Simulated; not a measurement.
# Scatterers in a linear Pb chain, part 3 of 4

Which defect blocks the current most, and in which spin?

DFT LDA, plane waves, PAW; relaxation of a chain's period (the session's first sound run).

So far, conductance of the junction (G₀): step 4 (the open system, spin none, start network) 2.67.

## (6) Relaxing the junction

This step: DFT LDA, plane waves, PAW; relaxation of a junction in a chain, ends held.

System of this step: linear Pb chain, two Pb replaced by Pt, 3 periods apart. The cell holds 12 atoms: 10 Pb and 2 Pt. Its edges and angles: a = 7.500 Å, b = 7.500 Å, c = 33.129 Å, α = 90.0°, β = 90.0°, γ = 90.0°. Regions: held atoms, 8 atoms (7 Pb and 1 Pt); free atoms, 4 atoms (3 Pb and 1 Pt). Vacuum lies along a and b. The structure's axis is c.

4 atoms at the defect are free to relax, while 8 are held, a defect atom among them, so that the ends still repeat as a lead.

Contents of input.yaml:

```yaml
crystal:
  lattice:
    - [7.5, 0.0, 0.0]
    - [0.0, 7.5, 0.0]
    - [0.0, 0.0, 33.129351048]
  atoms:
    - { symbol: Pb, position: [0.5, 0.5, 0.0] }
    - { symbol: Pb, position: [0.5, 0.5, 0.084238875] }
    - { symbol: Pb, position: [0.5, 0.5, 0.16847775] }
    - { symbol: Pb, position: [0.5, 0.5, 0.252716624] }
    - { symbol: Pb, position: [0.5, 0.5, 0.336955499] }
    - { symbol: Pt, position: [0.5, 0.5, 0.41847775], spin: 0.6 }
    - { symbol: Pb, position: [0.5, 0.5, 0.5] }
    - { symbol: Pb, position: [0.5, 0.5, 0.584238875] }
    - { symbol: Pt, position: [0.5, 0.5, 0.665761125], spin: 0.6 }
    - { symbol: Pb, position: [0.5, 0.5, 0.747283376] }
    - { symbol: Pb, position: [0.5, 0.5, 0.83152225] }
    - { symbol: Pb, position: [0.5, 0.5, 0.915761125] }
magnetization:
  spin_polarized: true
kpoints:
  mp_grid: { grid: [1, 1, 2] }
scf:
  occupations: { method: fermi_dirac, width: 0.05 }
hamiltonian:
  xc: lda
relax:
  constraints: [{ sites: [0, 1, 2, 3, 8, 9, 10, 11] }]
  f_tol: 0.03
  max_steps: 40
```

Launch:

```console
$ dft run input.yaml --threads 4 --pin off --max-ram 8192MiB --backend cpu --events-out ev --progress --plain --runs-dir out
```

Numbers of over 12 decimals in the logs are rounded to 6 here.

What it wrote:

```text
Warning: crystal.symmetry: narrowed to the stabiliser of the relax constraints — unitary ops 16 → 8; lowered at sites 4, 5, 8, 9 (the operations that carried what is held of a site onto what its image site leaves free; the constrained walk keeps no symmetry that its constraints do not admit)
[...]
Crystal: 12 atoms, lattice volume = 1863.526 Å³
Basis set: ecut = 420 eV, 36471 PW (Γ)
Bands: 107, of which v1, the nominal top of the filled ones, is band 88 counted from 1 (87 counted from 0)
Symmetry: 8 space group operations
k-points: 2
[...]
Starting moments: Σ|m| = 1.2 μB on 2 of 12 sites
[...]
SCF iter   1: F=—  HF=-140492.497324 eV  |F-HF|=—  |Δ(HF+E_count)|=         —  Δρ=7.07e-3 (↑5.33e-3 ↓7.07e-3)  dr2=7.43e0  dr2_m=1.22e-1  M=0.414 μB ∫|m|=0.519 μB  β_m=0.30  ethr=3.10e-3  ⟨swp⟩=7.2  Hψ=1763  notcnv=0  defer=4
[...]
spin=Collinear: LDOS preconditioning applied to the charge; magnetization (m = ρ↑ − ρ↓) channel mixes plain (no charge-response kernel on spin).
SCF iter   2: F=—  HF=-140491.876895 eV  |F-HF|=—  |Δ(HF+E_count)|=   6.20e-1  Δρ=5.11e-3 (↑3.72e-3 ↓5.11e-3)  dr2=4.65e0  dr2_m=7.06e-2  M=0.299 μB ∫|m|=0.409 μB  β_m=0.65  ethr=3.10e-3  ⟨swp⟩=1.0  Hψ=496  notcnv=0  defer=5
[...]
SCF iter  43: F=-140491.130318 eV  HF=-140491.130318 eV  |F-HF|=2.84e-8  |Δ(HF+E_count)|=   1.82e-7  Δρ=1.33e-6 (↑1.07e-6 ↓1.33e-6)  dr2=9.27e-8  dr2_m=2.31e-8  M=-0.766 μB ∫|m|=1.605 μB  ethr=5.43e-11  ⟨swp⟩=2.0  Hψ=601  notcnv=0
at 10 of the mixer's solves, the last at iteration 28, it left a direction of its history that read negative out of its fit and stepped the other way along it
SCF 1 converged in 43 iterations: F = -140491.130318 eV  dr2 = 9.27e-8
[...]
relax step   1: F+E_penalty+E_count = -140491.13031777 eV  Δ(F+E_penalty+E_count) = +0.000e0 eV  max|allowed force component| = 1.862e0 eV/Å  Δτ_max = 0.0000 Å  (43 SCF iters, dr2 threshold 2.25e-5 eV, accepted)
[...]
Starting moments: Σ|m| = 1.2 μB on 2 of 12 sites; this step starts from the density that it was given
[...]
SCF iter  11: F=-140491.548285 eV  HF=-140491.548285 eV  |F-HF|=7.48e-9  |Δ(HF+E_count)|=   5.86e-6  Δρ=3.10e-6 (↑3.10e-6 ↓3.08e-6)  dr2=4.37e-7  dr2_m=1.23e-7  M=-0.539 μB ∫|m|=0.955 μB  ethr=1.23e-9  ⟨swp⟩=1.0  Hψ=1276  notcnv=0
SCF 2 converged in 11 iterations: F = -140491.548285 eV  dr2 = 4.37e-7
relax step   2: F+E_penalty+E_count = -140491.54828474 eV  Δ(F+E_penalty+E_count) = -4.180e-1 eV  max|allowed force component| = 3.359e-1 eV/Å  Δτ_max = 0.1987 Å  (11 SCF iters, dr2 threshold 1.00e-4 eV, accepted)
SCF iter   1: F=—  HF=-140491.570466 eV  |F-HF|=—  |Δ(HF+E_count)|=         —  Δρ=8.49e-4 (↑7.10e-4 ↓8.49e-4)  dr2=1.30e-1  dr2_m=1.23e-3  M=-0.537 μB ∫|m|=0.971 μB  β_m=0.30  ethr=1.31e-3  ⟨swp⟩=4.5  Hψ=886  notcnv=0  defer=6
[...]
SCF iter  12: F=-140491.561327 eV  HF=-140491.561327 eV  |F-HF|=9.84e-9  |Δ(HF+E_count)|=   3.94e-7  Δρ=7.10e-7 (↑7.10e-7 ↓6.93e-7)  dr2=2.86e-8  dr2_m=5.00e-9  M=-0.570 μB ∫|m|=1.021 μB  ethr=8.09e-12  ⟨swp⟩=1.0  Hψ=1543  notcnv=0
the starting moments were not kept: 1 of 2 ended reversed and 1 kept their direction, counting a site from 0.1 of the cell's largest site moment. The largest reversed, site 8 (counted from 0, in the order of the report's site_moments_mub), started with +0.6 μB and closes at -9.8e-3 μB in its sphere.
SCF 3 converged in 12 iterations: F = -140491.561327 eV  dr2 = 2.86e-8
relax step   3: F+E_penalty+E_count = -140491.56132713 eV  Δ(F+E_penalty+E_count) = -1.304e-2 eV  max|allowed force component| = 2.974e-2 eV/Å  Δτ_max = 0.0699 Å  (12 SCF iters, dr2 threshold 7.05e-6 eV, accepted)
[...]
SCF iter   5: F=-140491.561327 eV  HF=-140491.561327 eV  |F-HF|=4.37e-10  |Δ(HF+E_count)|=   1.79e-8  Δρ=9.75e-8 (↑9.75e-8 ↓9.56e-8)  dr2=1.00e-9  dr2_m=1.04e-10  M=-0.571 μB ∫|m|=1.026 μB  ethr=1.61e-12  ⟨swp⟩=1.0  Hψ=1349  notcnv=0
[...]
SCF 4 converged in 5 iterations: F = -140491.561327 eV  dr2 = 1.00e-9
relax step   4: F+E_penalty+E_count = -140491.56132725 eV  Δ(F+E_penalty+E_count) = -1.154e-7 eV  max|allowed force component| = 2.973e-2 eV/Å  Δτ_max = 0.0000 Å  (5 SCF iters, accepted)
SCF converged after 5 iterations
Magnetization: -0.5712 μB (87.7144 up, 88.2856 down)
Absolute magnetization: 1.0371 μB (∫|ρ↑−ρ↓|, with the PAW one-centre terms)
[...]
Per-site moments (μB) at R_I (Å): [(0.00943029, 1.151196), (-0.000701782, 1.151196), (-0.012631, 1.151196), (0.019458, 1.151196), (-0.012746, 1.053938), (0.00565628, 1.053870), (-0.055421, 1.053870), (-0.037816, 1.040876), (-0.00983713, 1.040876), (0.00223708, 1.114071), (0.013395, 1.151196), (-0.015405, 1.151196)]
Free energy (F): -140491.561327 eV
[...]
Internal energy: -140491.406186 eV  (E = F + TS)
E sigma→0 (E₀):  -140491.483756 eV
Entropy (-TS):   -0.155142 eV (-12.928 meV/atom)
Fermi energy:    -1.637031 eV
[...]
--- Forces (eV/Å), atoms counted from 1 ---
  atom   1  Pb     0.00000000     0.00000000     0.25976729
  atom   2  Pb    -0.00000000     0.00000000    -0.16980885
  atom   3  Pb     0.00000000     0.00000000     0.10157448
  atom   4  Pb    -0.00000000     0.00000000     0.65176883
  atom   5  Pb     0.00000000     0.00000000     0.02973391
  atom   6  Pt    -0.00000000     0.00000000    -0.01144487
  atom   7  Pb     0.00000000     0.00000000     0.00583512
  atom   8  Pb    -0.00000000     0.00000000     0.02323718
  atom   9  Pt    -0.00000000     0.00000000     0.69450326
  atom  10  Pb     0.00000000     0.00000000    -1.34052347
  atom  11  Pb     0.00000000     0.00000000    -0.09126049
  atom  12  Pb    -0.00000000     0.00000000    -0.15338538
  max |Σ_I F_I| component: 2.97e-6 eV/Å
--- Relaxed structure (4 steps of the walk, 4 accepted, 0 SCFs on fresh bases) ---
  F+E_penalty+E_count = -140491.56132725 eV   max|allowed force component| = 2.973e-2 eV/Å
  atoms:
    - { symbol: Pb, position: [0.5, 0.5, -8.333335237142857e-11] }
    - { symbol: Pb, position: [0.5, 0.5, 0.084239] }
    - { symbol: Pb, position: [0.5, 0.5, 0.168478] }
    - { symbol: Pb, position: [0.5, 0.5, 0.252717] }
    - { symbol: Pb, position: [0.5, 0.5, 0.343376] }
    - { symbol: Pt, position: [0.5, 0.5, 0.420498] }
    - { symbol: Pb, position: [0.5, 0.5, 0.497615] }
    - { symbol: Pb, position: [0.5, 0.5, 0.589595] }
    - { symbol: Pt, position: [0.5, 0.5, 0.665761] }
    - { symbol: Pb, position: [0.5, 0.5, 0.747283] }
    - { symbol: Pb, position: [0.5, 0.5, 0.831522] }
    - { symbol: Pb, position: [0.5, 0.5, 0.915761] }
```

The job ended after 2.1 min (4 threads of Arm Neoverse V1, shared host; peak memory 3.3 GiB; 8.2 min of CPU time).

Step by step:

```tsv
step	energy less that of the first step (eV)	largest force component (eV/Å)
1	0.0000	1.8619
2	-0.4180	0.3359
3	-0.4310	0.0297
4	-0.4310	0.0297
```

The atoms that moved most (Å):

```tsv
atom	dx	dy	dz	length
Pb5	0.000	0.000	0.213	0.213
Pb8	0.000	0.000	0.177	0.177
Pb7	0.000	0.000	-0.079	0.079
Pt6	0.000	0.000	0.067	0.067
```

This step gave:

* energy at zero smearing: -140491.4838 eV
* total moment: -0.5712 μB
* absolute moment: 1.037 μB

The largest force component on a free atom ends at 0.030 eV/Å, under the limit of 0.03. The first Pt ends nearest to Pb at 2.55 Å and Pb at 2.56 Å.

## (7) Transmission between the leads, spin collinear, start atoms

This step: DFT LDA, plane waves, PAW; transmission of a junction in a chain.

The transmission is computed for this geometry, now with spin, unlike the transmission run before, since moments are present or seeded here.

Contents of input.yaml:

```yaml
crystal:
  lattice:
    - [7.5, 0.0, 0.0]
    - [0.0, 7.5, 0.0]
    - [0.0, 0.0, 33.129351048]
  atoms:
    - { symbol: Pb, position: [0.5, 0.5, -1.0e-10] }
    - { symbol: Pb, position: [0.5, 0.5, 0.0842388749] }
    - { symbol: Pb, position: [0.5, 0.5, 0.1684777499] }
    - { symbol: Pb, position: [0.5, 0.5, 0.2527166244] }
    - { symbol: Pb, position: [0.5, 0.5, 0.3433757414] }
    - { symbol: Pt, position: [0.5, 0.5, 0.4204976991] }
    - { symbol: Pb, position: [0.5, 0.5, 0.4976146706], spin: -0.17 }
    - { symbol: Pb, position: [0.5, 0.5, 0.5895949447], spin: -0.11 }
    - { symbol: Pt, position: [0.5, 0.5, 0.6657611249], spin: 0.6 }
    - { symbol: Pb, position: [0.5, 0.5, 0.7472833759] }
    - { symbol: Pb, position: [0.5, 0.5, 0.8315222504] }
    - { symbol: Pb, position: [0.5, 0.5, 0.9157611249] }
magnetization:
  spin_polarized: true
kpoints:
  mp_grid: { grid: [1, 1, 4] }
scf:
  occupations: { method: fermi_dirac, width: 0.05 }
hamiltonian:
  xc: lda
output:
  transmission:
    e_range: [-2, 2]
    de: 0.035
    kmesh: [1, 1]
    reduced_basis: true
    leads: [[11, 0]]
  dos: { projected: true, e_range: [-4, 3] }
  write_potential: true
  write_density: true
  volumetric_format: npy
```

What it wrote:

```text
[...]
Crystal: 12 atoms, lattice volume = 1863.526 Å³
Basis set: ecut = 420 eV, 36471 PW (Γ)
Bands: 107, of which v1, the nominal top of the filled ones, is band 88 counted from 1 (87 counted from 0)
Symmetry: 8 space group operations
[...]
k-points: 3 of 4 (time reversal used)
[...]
Starting moments: Σ|m| = 0.88 μB on 3 of 12 sites
[...]
SCF iter   1: F=—  HF=-140493.596538 eV  |F-HF|=—  |Δ(HF+E_count)|=         —  Δρ=6.68e-3 (↑5.80e-3 ↓6.68e-3)  dr2=9.20e0  dr2_m=1.00e-1  M=-0.069 μB ∫|m|=0.211 μB  β_m=0.30  ethr=3.10e-3  ⟨swp⟩=7.3  Hψ=2684  notcnv=0  defer=2
[...]
spin=Collinear: Resta preconditioning applied to the charge; magnetization (m = ρ↑ − ρ↓) channel mixes plain (no charge-response kernel on spin).
SCF iter   2: F=—  HF=-140495.578256 eV  |F-HF|=—  |Δ(HF+E_count)|=    1.98e0  Δρ=6.99e-3 (↑6.99e-3 ↓6.64e-3)  dr2=1.68e2  dr2_m=5.08e-2  M=-0.013 μB ∫|m|=0.100 μB  β_m=0.15  ethr=3.10e-3  ⟨swp⟩=6.0  Hψ=1107  notcnv=0  defer=18  recentre
[...]
SCF iter  21: F=-140491.624221 eV  HF=-140491.624221 eV  |F-HF|=2.79e-9  |Δ(HF+E_count)|=   4.45e-8  Δρ=1.38e-7 (↑1.30e-7 ↓1.38e-7)  dr2=3.54e-9  dr2_m=9.38e-11  M=-0.133 μB ∫|m|=0.383 μB  ethr=6.69e-12  ⟨swp⟩=12.8  Hψ=4074  notcnv=0
SCF 1 converged in 21 iterations: F = -140491.624221 eV  dr2 = 3.54e-9
[...]
transmission: 84 of 504 steps passed
transmission: 126 of 504 steps passed
[...]
transmission: 504 of 504 steps passed
[...]
SCF converged after 21 iterations
Magnetization: -0.1329 μB (87.9336 up, 88.0664 down)
Absolute magnetization: 0.3876 μB (∫|ρ↑−ρ↓|, with the PAW one-centre terms)
[...]
Per-site moments (μB) at R_I (Å): [(0.00611854, 1.151196), (0.00168991, 1.151196), (-0.0037972, 1.151196), (0.00965044, 1.151196), (-0.00291183, 1.053938), (0.00286036, 1.053870), (-0.018921, 1.053870), (-0.012222, 1.040876), (-0.00334406, 1.040876), (0.00364925, 1.114071), (0.00715352, 1.151196), (-0.00529563, 1.151196)]
Free energy (F): -140491.624221 eV
[...]
Internal energy: -140491.490160 eV  (E = F + TS)
E sigma→0 (E₀):  -140491.557190 eV
Entropy (-TS):   -0.134061 eV (-11.172 meV/atom)
Fermi energy:    -1.633919 eV
[...]
--- Band table (eV; the first three rows and the last of 6) ---
  k-point 0 ↑: bands = [... 84 lower, -2.0867, -1.8229, -1.8229, -1.5717, -1.4038, -1.4038, -1.3126, -1.2574, ... 15 higher]
  k-point 1 ↑: bands = [... 84 lower, -2.1011, -1.9908, -1.7780, -1.7780, -1.5115, -1.5115, -1.1400, -1.1400, ... 15 higher]
  k-point 2 ↑: bands = [... 84 lower, -2.1139, -2.1139, -1.7013, -1.7013, -1.6179, -1.6179, -1.0300, -1.0300, ... 15 higher]
  k-point 2 ↓: bands = [... 84 lower, -2.1129, -2.1129, -1.6913, -1.6913, -1.6565, -1.6565, -1.0387, -1.0387, ... 15 higher]
--- Transmission ---
  basis      : 497 plane waves across, 42 finite elements along
  points     : 1, standing for a mesh of 1 x 1
[...]
filled         : 4.7 meV over the level at which it is neutral
    channels       : 3.000000e0 up, 3.000000e0 down
[...]
junction   : crystal 0 to crystal 0, 0.70 to 31.04 Å
    transmission   : 2.541956e0 up, 2.852425e0 down
    error estimate : 3.272291e-4 up, 3.435623e-4 down from the reduction of the transverse basis, at the most 6.512554e-4 at 1.675000 eV
    conductance    : 3.6342e14 S/m² at 300 K (3.6300e14 on every other energy)
[...]
resistance     : 2.8663e-4 Ω µm² beyond half of each lead's own
```

Elapsed: 2.7 min, on 4 threads; peak memory 3.6 GiB.

Numbers from this step:

```yaml
energy_at_zero_smearing: -140491.5572 eV
total_moment: -0.1329 μB
absolute_moment: 0.3876 μB
transmission_at_the_energy_nearest_the_fermi_level_spin_up: 2.542
transmission_at_the_energy_nearest_the_fermi_level_spin_down: 2.852
channels_at_the_energy_nearest_the_fermi_level_spin_up: 3
channels_at_the_energy_nearest_the_fermi_level_spin_down: 3
step_of_the_lead_s_hamiltonian: 59.3 meV
conductance_of_the_junction: 2.638 G₀
```

Transmission against energy, zero at the Fermi level:

```tsv
energy (eV)	spin up	spin down
-2.00	0.807	0.808
-1.90	0.820	0.822
-1.79	0.831	0.833
-1.69	0.838	0.841
-1.58	0.839	0.842
-1.48	0.830	0.834
-1.37	0.805	0.808
-1.23	0.714	0.717
-1.12	0.538	0.540
-1.02	0.166	0.159
-0.92	0.693	0.908
-0.81	0.192	0.198
-0.70	0.546	0.549
-0.60	0.714	0.717
-0.49	0.806	0.812
-0.39	0.885	0.905
-0.28	1.01	1.08
-0.18	1.29	1.58
-0.07	1.95	2.55
-0.01	2.54	2.85
0.07	2.85	2.72
0.17	2.63	2.36
0.28	2.28	2.12
0.38	2.06	1.99
0.48	1.94	1.91
0.59	1.90	1.89
0.69	1.90	1.89
0.80	1.92	1.92
0.91	1.96	1.97
1.01	2.00	2.02
1.11	2.06	2.10
1.22	2.14	2.21
1.36	2.33	2.45
1.47	2.56	2.71
1.57	2.82	2.92
1.64	2.93	2.89
1.68	2.93	2.80
1.78	2.61	2.31
1.89	2.05	1.80
1.99	1.59	1.44
```

Table of open channels of the lead by energy, zero at the Fermi level:

```tsv
energy (eV)	spin up	spin down
-2.00	1	1
-1.90	1	1
-1.79	1	1
-1.69	1	1
-1.58	1	1
-1.48	1	1
-1.37	1	1
-1.23	1	1
-1.12	1	1
-1.02	1	1
-0.92	1	1
-0.81	3	3
-0.70	3	3
-0.60	3	3
-0.49	3	3
-0.39	3	3
-0.28	3	3
-0.18	3	3
-0.07	3	3
-0.01	3	3
0.07	3	3
0.17	3	3
0.28	3	3
0.38	3	3
0.48	3	3
0.59	3	3
0.69	3	3
0.80	3	3
0.91	3	3
1.01	3	3
1.11	3	3
1.22	3	3
1.36	3	3
1.47	3	3
1.57	3	3
1.68	3	3
1.78	3	3
1.89	3	3
1.99	3	3
```

(Part 3 of 4 ends here.)

[Logs are printed without paths, hosts, clocks, repeated set-up lines and the standing remarks that a program may print on its own settings, such as how far it seeks lower states.]

[Hosts, paths, dates, database ids (printed as entryN), source tags and the programs' standing remarks are cut or masked in the printed files.]
